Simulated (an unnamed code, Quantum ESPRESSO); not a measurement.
# Ballistic transmission: O₂ in line between two W chains, part 3 of 4

How well does the junction conduct in the ballistic limit? It is: O₂ in line between two W chains.

Quantum ESPRESSO 7.5; plane-wave DFT, PBE, JTH PAW pseudopotentials; cross-check by the unnamed code with PAW datasets.

So far. Step 3 (Transmission with pwcond.x): The run is unpolarised; a magnetic state was not tried, may lie lower and would change T. Step 3 (Transmission with pwcond.x): At no point does T exceed the number of channels.

## (4) The open system, with nz1 = 3

Level of this step: transmission by pwcond, lead and junction from one cell; plane-wave DFT, PBE, JTH PAW pseudopotentials (Quantum ESPRESSO).

A sensitivity test on the input.

Input file cond.w.in:

```
&inputcond
  outdir = './out'
  prefixt = 'scf'
  tran_file = 'cond.w.dat'
  bdl = 0.6000000000
  bds = 4.5100800000
  ikind = 1
  ewind = 4.0
  epsproj = 1e-05
  nz1 = 3
  energy0 = 2.0
  denergy = -0.1
/
1
  0.00000000 0.00000000 1.00000000
41
```

On the command line:

```
OMP_NUM_THREADS=1 mpirun -n 4 pwcond.x -in cond.w.in > cond.w.out
```

The log of the run:

```text
[banner, memory and clock lines left out]
Program PWCOND v.7.5 starts
[citation notice left out]

[...]
./out/scf.save/
     file W.GGA_PBE-JTH.UPF: wavefunction(s)  5S 6S 5P 6P 5D 0D renormalized
     file O.GGA_PBE-JTH.UPF: wavefunction(s)  0S 2P 0P renormalized

[...]
negative rho (up, down):  6.329E-07 0.000E+00
     Reading collected, re-writing distributed wavefunctions

===== INPUT FILE containing all the regions =====

     GEOMETRY:

     lattice parameter (alat)  =      14.1729  a.u.
     the volume                =   12839.9886 (a.u.)^3
     the cross section         =     200.8724 (a.u.)^2
     l of the unit cell        =       4.5101 (alat)
     number of atoms/cell      =           16
     number of atomic types    =            2

     crystal axes: (cart. coord. in units of alat)
               a(1) = (  1.0000  0.0000  0.0000 )
               a(2) = (  0.0000  1.0000  0.0000 )
               a(3) = (  0.0000  0.0000  4.5101 )

   Cartesian axes

     site n.     atom                  positions (alat units)
          1        W      tau(  1)=(  0.5000  0.5000  4.5101  )
          2        W      tau(  2)=(  0.5000  0.5000  0.3000  )
          3        W      tau(  3)=(  0.5000  0.5000  0.6000  )
          4        W      tau(  4)=(  0.5000  0.5000  0.9000  )
          5        W      tau(  5)=(  0.5000  0.5000  1.2000  )
          6        W      tau(  6)=(  0.5000  0.5000  1.5000  )
          7        W      tau(  7)=(  0.5000  0.5000  1.8000  )
          8        O      tau(  8)=(  0.5000  0.5000  2.0184  )
          9        O      tau(  9)=(  0.5000  0.5000  2.1917  )
         10        W      tau( 10)=(  0.5000  0.5000  2.4101  )
         11        W      tau( 11)=(  0.5000  0.5000  2.7101  )
         12        W      tau( 12)=(  0.5000  0.5000  3.0101  )
         13        W      tau( 13)=(  0.5000  0.5000  3.3101  )
         14        W      tau( 14)=(  0.5000  0.5000  3.6101  )
         15        W      tau( 15)=(  0.5000  0.5000  3.9101  )
         16        W      tau( 16)=(  0.5000  0.5000  4.2101  )

     nr1s                      =           64
     nr2s                      =           64
     nr3s                      =          288
     nr1sx                     =           64
     nr2sx                     =           64
     nr3sx                     =          288
     nr1                       =           90
     nr2                       =           90
     nr3                       =          400
     nr1x                      =           90
     nr2x                      =           90
     nr3x                      =          400

 _______________________________
  Radii of nonlocal spheres:

     type       ibeta     ang. mom.          radius (alat units)
       W          1         0                    0.1707
       W          2         0                    0.1707
       W          3         1                    0.1707
       W          4         1                    0.1707
       W          5         2                    0.1707
       W          6         2                    0.1707
       O          1         0                    0.0997
       O          2         0                    0.0997
       O          3         1                    0.0997
       O          4         1                    0.0997
----- General information -----

--- T calc. with identical leads (ikind=1) ---

     nrx                       =           64
     nry                       =           64
     nz1                       =            3

     energy0               =         2.0E+00
     denergy               =        -1.0E-01
     nenergy               =         41
     ecut2d                =         4.5E+01
     ewind                 =         4.0E+00
     epsproj               =         1.0E-05

     number of k_|| points=    1
                       cryst. coord.
        k(    1) = (   0.0000000   0.0000000), wk =   1.0000000
----- Information about left/right lead -----

     nocros                   =           18
     noins                    =           18
     norb                     =           54
     norbf                    =          250
     nrz                      =           38

      iorb      type   ibeta   ang. mom.   m       position (alat)
        1        1       1        0        1   taunew(   1)=(  0.5000  0.5000  0.0000)
        2        1       2        0        1   taunew(   2)=(  0.5000  0.5000  0.0000)
[...]
54        1       6        2        5   taunew(  54)=(  0.5000  0.5000  0.6000)
    k slab    z(k)  z(k+1)     crossing(iorb=1,norb)
    1   0.0000 0.0158 0.0158   111111111111111111000000000000000000000000000000000000
    2   0.0158 0.0316 0.0158   111111111111111111000000000000000000000000000000000000
[...]
38   0.5842 0.6000 0.0158   000000000000000000000000000000000000111111111111111111
----- Information about scattering region -----

     noins                    =          214
     norb                     =          250
     norbf                    =          250
     nrz                      =          250

      iorb      type   ibeta   ang. mom.   m       position (alat)
        1        1       1        0        1   taunew(   1)=(  0.5000  0.5000  0.0000)
        2        1       2        0        1   taunew(   2)=(  0.5000  0.5000  0.0000)
[...]
250        1       6        2        5   taunew( 250)=(  0.5000  0.5000  3.9101)
 ngper, shell number =          717          88
 ngper, n2d =          717         172
---  E-Ef =    2.0000000  k =    0.0000000   0.0000000
---  ie =          1  ik =          1
 Nchannels of the left tip =            4
 Right moving states:
   k1(2pi/a)   k2(2pi/a)   E-Ef (eV)
  -0.1124987  -0.0000573   2.0000000
  -0.1124987  -0.0000573   2.0000000
  -0.1288329  -0.0000019   2.0000000
  -0.4610989  -0.0000023   2.0000000
 Left moving states:
   k1(2pi/a)   k2(2pi/a)   E-Ef (eV)
   0.1124987  -0.0000573   2.0000000
   0.1124987  -0.0000573   2.0000000
   0.1288329  -0.0000019   2.0000000
   0.4610989  -0.0000023   2.0000000

 to transmit
 Band j to band i transmissions and reflections:
    j         i     |T_ij|^2    |R_ij|^2

    1 -->     1     0.05059     0.94730
    1 -->     2     0.00000     0.00211
    1 -->     3     0.00000     0.00000
    1 -->     4     0.00000     0.00000
   Total T_j, R_j =    0.05059  0.94941

    2 -->     1     0.00000     0.00211
    2 -->     2     0.05059     0.94730
    2 -->     3     0.00000     0.00000
    2 -->     4     0.00000     0.00000
   Total T_j, R_j =    0.05059  0.94941

    3 -->     1     0.00000     0.00000
[...]
k1(2pi/a)   k2(2pi/a)   E-Ef (eV)
   0.1099151  -0.0000036   1.8000000
   0.1121611  -0.0000031   1.8000000
   0.1587302  -0.0000020   1.8000000
   0.1909490  -0.0000432   1.8000000
   0.1909490  -0.0000432   1.8000000
   0.4711673  -0.0000023   1.8000000

 to transmit
 Band j to band i transmissions and reflections:
    j         i     |T_ij|^2    |R_ij|^2

    1 -->     1     0.00059     0.99941
    1 -->     2     0.00000     0.00000
    1 -->     3     0.00000     0.00000
    1 -->     4     0.00000     0.00000
    1 -->     5     0.00000     0.00000
    1 -->     6     0.00000     0.00000
   Total T_j, R_j =    0.00059  0.99941

    2 -->     1     0.00000     0.00000
    2 -->     2     0.00046     0.99954
    2 -->     3     0.00000     0.00000
    2 -->     4     0.00000     0.00000
    2 -->     5     0.00000     0.00000
    2 -->     6     0.00000     0.00000
   Total T_j, R_j =    0.00046  0.99954

    3 -->     1     0.00000     0.00000
    3 -->     2     0.00000     0.00000
    3 -->     3     0.04110     0.61239
    3 -->     4     0.00000     0.00000
    3 -->     5     0.00000     0.00000
    3 -->     6     0.09238     0.25413
   Total T_j, R_j =    0.13348  0.86652

    4 -->     1     0.00000     0.00000
    4 -->     2     0.00000     0.00000
    4 -->     3     0.00000     0.00000
    4 -->     4     0.12392     0.68660
    4 -->     5     0.00000     0.18949
    4 -->     6     0.00000     0.00000
   Total T_j, R_j =    0.12392  0.87608

    5 -->     1     0.00000     0.00000
    5 -->     2     0.00000     0.00000
    5 -->     3     0.00000     0.00000
    5 -->     4     0.00000     0.18949
    5 -->     5     0.12392     0.68660
    5 -->     6     0.00000     0.00000
   Total T_j, R_j =    0.12392  0.87608

    6 -->     1     0.00000     0.00000
    6 -->     2     0.00000     0.00000
    6 -->     3     0.09284     0.25413
    6 -->     4     0.00000     0.00000
    6 -->     5     0.00000     0.00000
    6 -->     6     0.41726     0.23577
   Total T_j, R_j =    0.51010  0.48990

E-Ef(ev), T(x2 spins) =    1.8000000   1.7849267
[... further energies and points left out ...]
---  E-Ef =   -1.8000000  k =    0.0000000   0.0000000
---  ie =         39  ik =          1
 Nchannels of the left tip =            4
 Right moving states:
   k1(2pi/a)   k2(2pi/a)   E-Ef (eV)
   0.2455272   0.0000015  -1.8000000
   0.3739554  -0.0000190  -1.8000000
   0.3739554  -0.0000190  -1.8000000
   0.3800289  -0.0000067  -1.8000000
 Left moving states:
   k1(2pi/a)   k2(2pi/a)   E-Ef (eV)
  -0.2455272   0.0000015  -1.8000000
  -0.3739555  -0.0000190  -1.8000000
  -0.3739555  -0.0000190  -1.8000000
  -0.3800289  -0.0000067  -1.8000000

 to transmit
 Band j to band i transmissions and reflections:
    j         i     |T_ij|^2    |R_ij|^2

    1 -->     1     0.16078     0.65876
    1 -->     2     0.00000     0.00000
    1 -->     3     0.00000     0.00000
    1 -->     4     0.10621     0.07425
   Total T_j, R_j =    0.26699  0.73301

    2 -->     1     0.00000     0.00000
    2 -->     2     0.19126     0.00031
    2 -->     3     0.00000     0.80843
    2 -->     4     0.00000     0.00000
   Total T_j, R_j =    0.19126  0.80874

    3 -->     1     0.00000     0.00000
    3 -->     2     0.00000     0.80843
    3 -->     3     0.19126     0.00031
    3 -->     4     0.00000     0.00000
   Total T_j, R_j =    0.19126  0.80874

    4 -->     1     0.10614     0.07423
    4 -->     2     0.00000     0.00000
    4 -->     3     0.00000     0.00000
    4 -->     4     0.02927     0.79036
   Total T_j, R_j =    0.13541  0.86459

E-Ef(ev), T(x2 spins) =   -1.8000000   1.5698560
---  E-Ef =   -1.9000000  k =    0.0000000   0.0000000
---  ie =         40  ik =          1
 Nchannels of the left tip =            4
 Right moving states:
   k1(2pi/a)   k2(2pi/a)   E-Ef (eV)
   0.2192705   0.0000014  -1.9000000
   0.3616577  -0.0000189  -1.9000000
   0.3616577  -0.0000189  -1.9000000
   0.3710523  -0.0000066  -1.9000000
 Left moving states:
   k1(2pi/a)   k2(2pi/a)   E-Ef (eV)
  -0.2192705   0.0000014  -1.9000000
  -0.3616578  -0.0000189  -1.9000000
  -0.3616578  -0.0000189  -1.9000000
  -0.3710523  -0.0000066  -1.9000000

 to transmit
 Band j to band i transmissions and reflections:
    j         i     |T_ij|^2    |R_ij|^2

    1 -->     1     0.12496     0.72455
    1 -->     2     0.00000     0.00000
    1 -->     3     0.00000     0.00000
    1 -->     4     0.10434     0.04615
   Total T_j, R_j =    0.22930  0.77070

    2 -->     1     0.00000     0.00000
    2 -->     2     0.18047     0.00027
    2 -->     3     0.00000     0.81927
    2 -->     4     0.00000     0.00000
   Total T_j, R_j =    0.18047  0.81953

    3 -->     1     0.00000     0.00000
    3 -->     2     0.00000     0.81927
    3 -->     3     0.18047     0.00027
    3 -->     4     0.00000     0.00000
   Total T_j, R_j =    0.18047  0.81953

    4 -->     1     0.10594     0.04614
    4 -->     2     0.00000     0.00000
    4 -->     3     0.00000     0.00000
    4 -->     4     0.03710     0.81082
   Total T_j, R_j =    0.14304  0.85696

E-Ef(ev), T(x2 spins) =   -1.9000000   1.4665667
---  E-Ef =   -2.0000000  k =    0.0000000   0.0000000
---  ie =         41  ik =          1
 Nchannels of the left tip =            4
 Right moving states:
   k1(2pi/a)   k2(2pi/a)   E-Ef (eV)
   0.1882548   0.0000013  -2.0000000
   0.3490369  -0.0000187  -2.0000000
   0.3490369  -0.0000187  -2.0000000
   0.3625497  -0.0000065  -2.0000000
 Left moving states:
   k1(2pi/a)   k2(2pi/a)   E-Ef (eV)
  -0.1882548   0.0000013  -2.0000000
  -0.3490369  -0.0000187  -2.0000000
  -0.3490369  -0.0000187  -2.0000000
  -0.3625497  -0.0000065  -2.0000000

 to transmit
 Band j to band i transmissions and reflections:
    j         i     |T_ij|^2    |R_ij|^2

    1 -->     1     0.08920     0.78609
    1 -->     2     0.00000     0.00000
    1 -->     3     0.00000     0.00000
    1 -->     4     0.09745     0.02725
   Total T_j, R_j =    0.18666  0.81334

    2 -->     1     0.00000     0.00000
    2 -->     2     0.17009     0.00023
    2 -->     3     0.00000     0.82968
    2 -->     4     0.00000     0.00000
   Total T_j, R_j =    0.17009  0.82991

    3 -->     1     0.00000     0.00000
    3 -->     2     0.00000     0.82968
    3 -->     3     0.17009     0.00023
    3 -->     4     0.00000     0.00000
   Total T_j, R_j =    0.17009  0.82991

    4 -->     1     0.09757     0.02725
    4 -->     2     0.00000     0.00000
    4 -->     3     0.00000     0.00000
    4 -->     4     0.04630     0.82888
   Total T_j, R_j =    0.14387  0.85613

E-Ef(ev), T(x2 spins) =   -2.0000000   1.3414033
   T_tot     2.00000      0.14969E+01
   T_tot     1.90000      0.16678E+01
   T_tot     1.80000      0.17849E+01
   T_tot     1.70000      0.18712E+01
   T_tot     1.60000      0.19385E+01
   T_tot     1.50000      0.19937E+01
   T_tot     1.40000      0.20429E+01
   T_tot     1.30000      0.21041E+01
   T_tot     1.20000      0.19812E+01
   T_tot     1.10000      0.20918E+01
   T_tot     1.00000      0.21268E+01
   T_tot     0.90000      0.21541E+01
   T_tot     0.80000      0.21785E+01
   T_tot     0.70000      0.22011E+01
   T_tot     0.60000      0.22222E+01
   T_tot     0.50000      0.22419E+01
   T_tot     0.40000      0.22626E+01
   T_tot     0.30000      0.22794E+01
   T_tot     0.20000      0.22971E+01
   T_tot     0.10000      0.23141E+01
   T_tot    -0.00000      0.23279E+01
   T_tot    -0.10000      0.23361E+01
   T_tot    -0.20000      0.23551E+01
   T_tot    -0.30000      0.23074E+01
   T_tot    -0.40000      0.23165E+01
   T_tot    -0.50000      0.23295E+01
   T_tot    -0.60000      0.24287E+01
   T_tot    -0.70000      0.20009E+01
   T_tot    -0.80000      0.20682E+01
   T_tot    -0.90000      0.21484E+01
   T_tot    -1.00000      0.21191E+01
   T_tot    -1.10000      0.20828E+01
   T_tot    -1.20000      0.20365E+01
   T_tot    -1.30000      0.19790E+01
   T_tot    -1.40000      0.19102E+01
   T_tot    -1.50000      0.18320E+01
   T_tot    -1.60000      0.17480E+01
   T_tot    -1.70000      0.16610E+01
   T_tot    -1.80000      0.15699E+01
   T_tot    -1.90000      0.14666E+01
   T_tot    -2.00000      0.13414E+01

[...]
```

The changed values were drawn from a wide range, not chosen for quality; the comparison shows what they did here together.

Beside the run it was changed from:

```csv
quantity,this run,unchanged run,difference
"transmission at the Fermi level, one spin",1.164,1.163,9.1e-4
"lead channels at the Fermi level, one spin",6,6,0
```

Over all energies T moves by up to 0.025, at 1.2 eV.

The physical values in this table move by up to 0.078 %.

[end of part 3 of 4]

[Logs are printed without paths, hosts, clocks, repeated set-up lines and the standing remarks that a program may print on its own settings, such as how far it seeks lower states.]

[Hosts, paths, dates, database ids (printed as entryN), source tags and the programs' standing remarks are cut or masked in the printed files.]

[Maps of the electrostatic potential energy from the unnamed code leave out the sawtooth potential of an applied field or a dipole correction, so their vacuum need not be flat; planar profiles and work functions include it.]
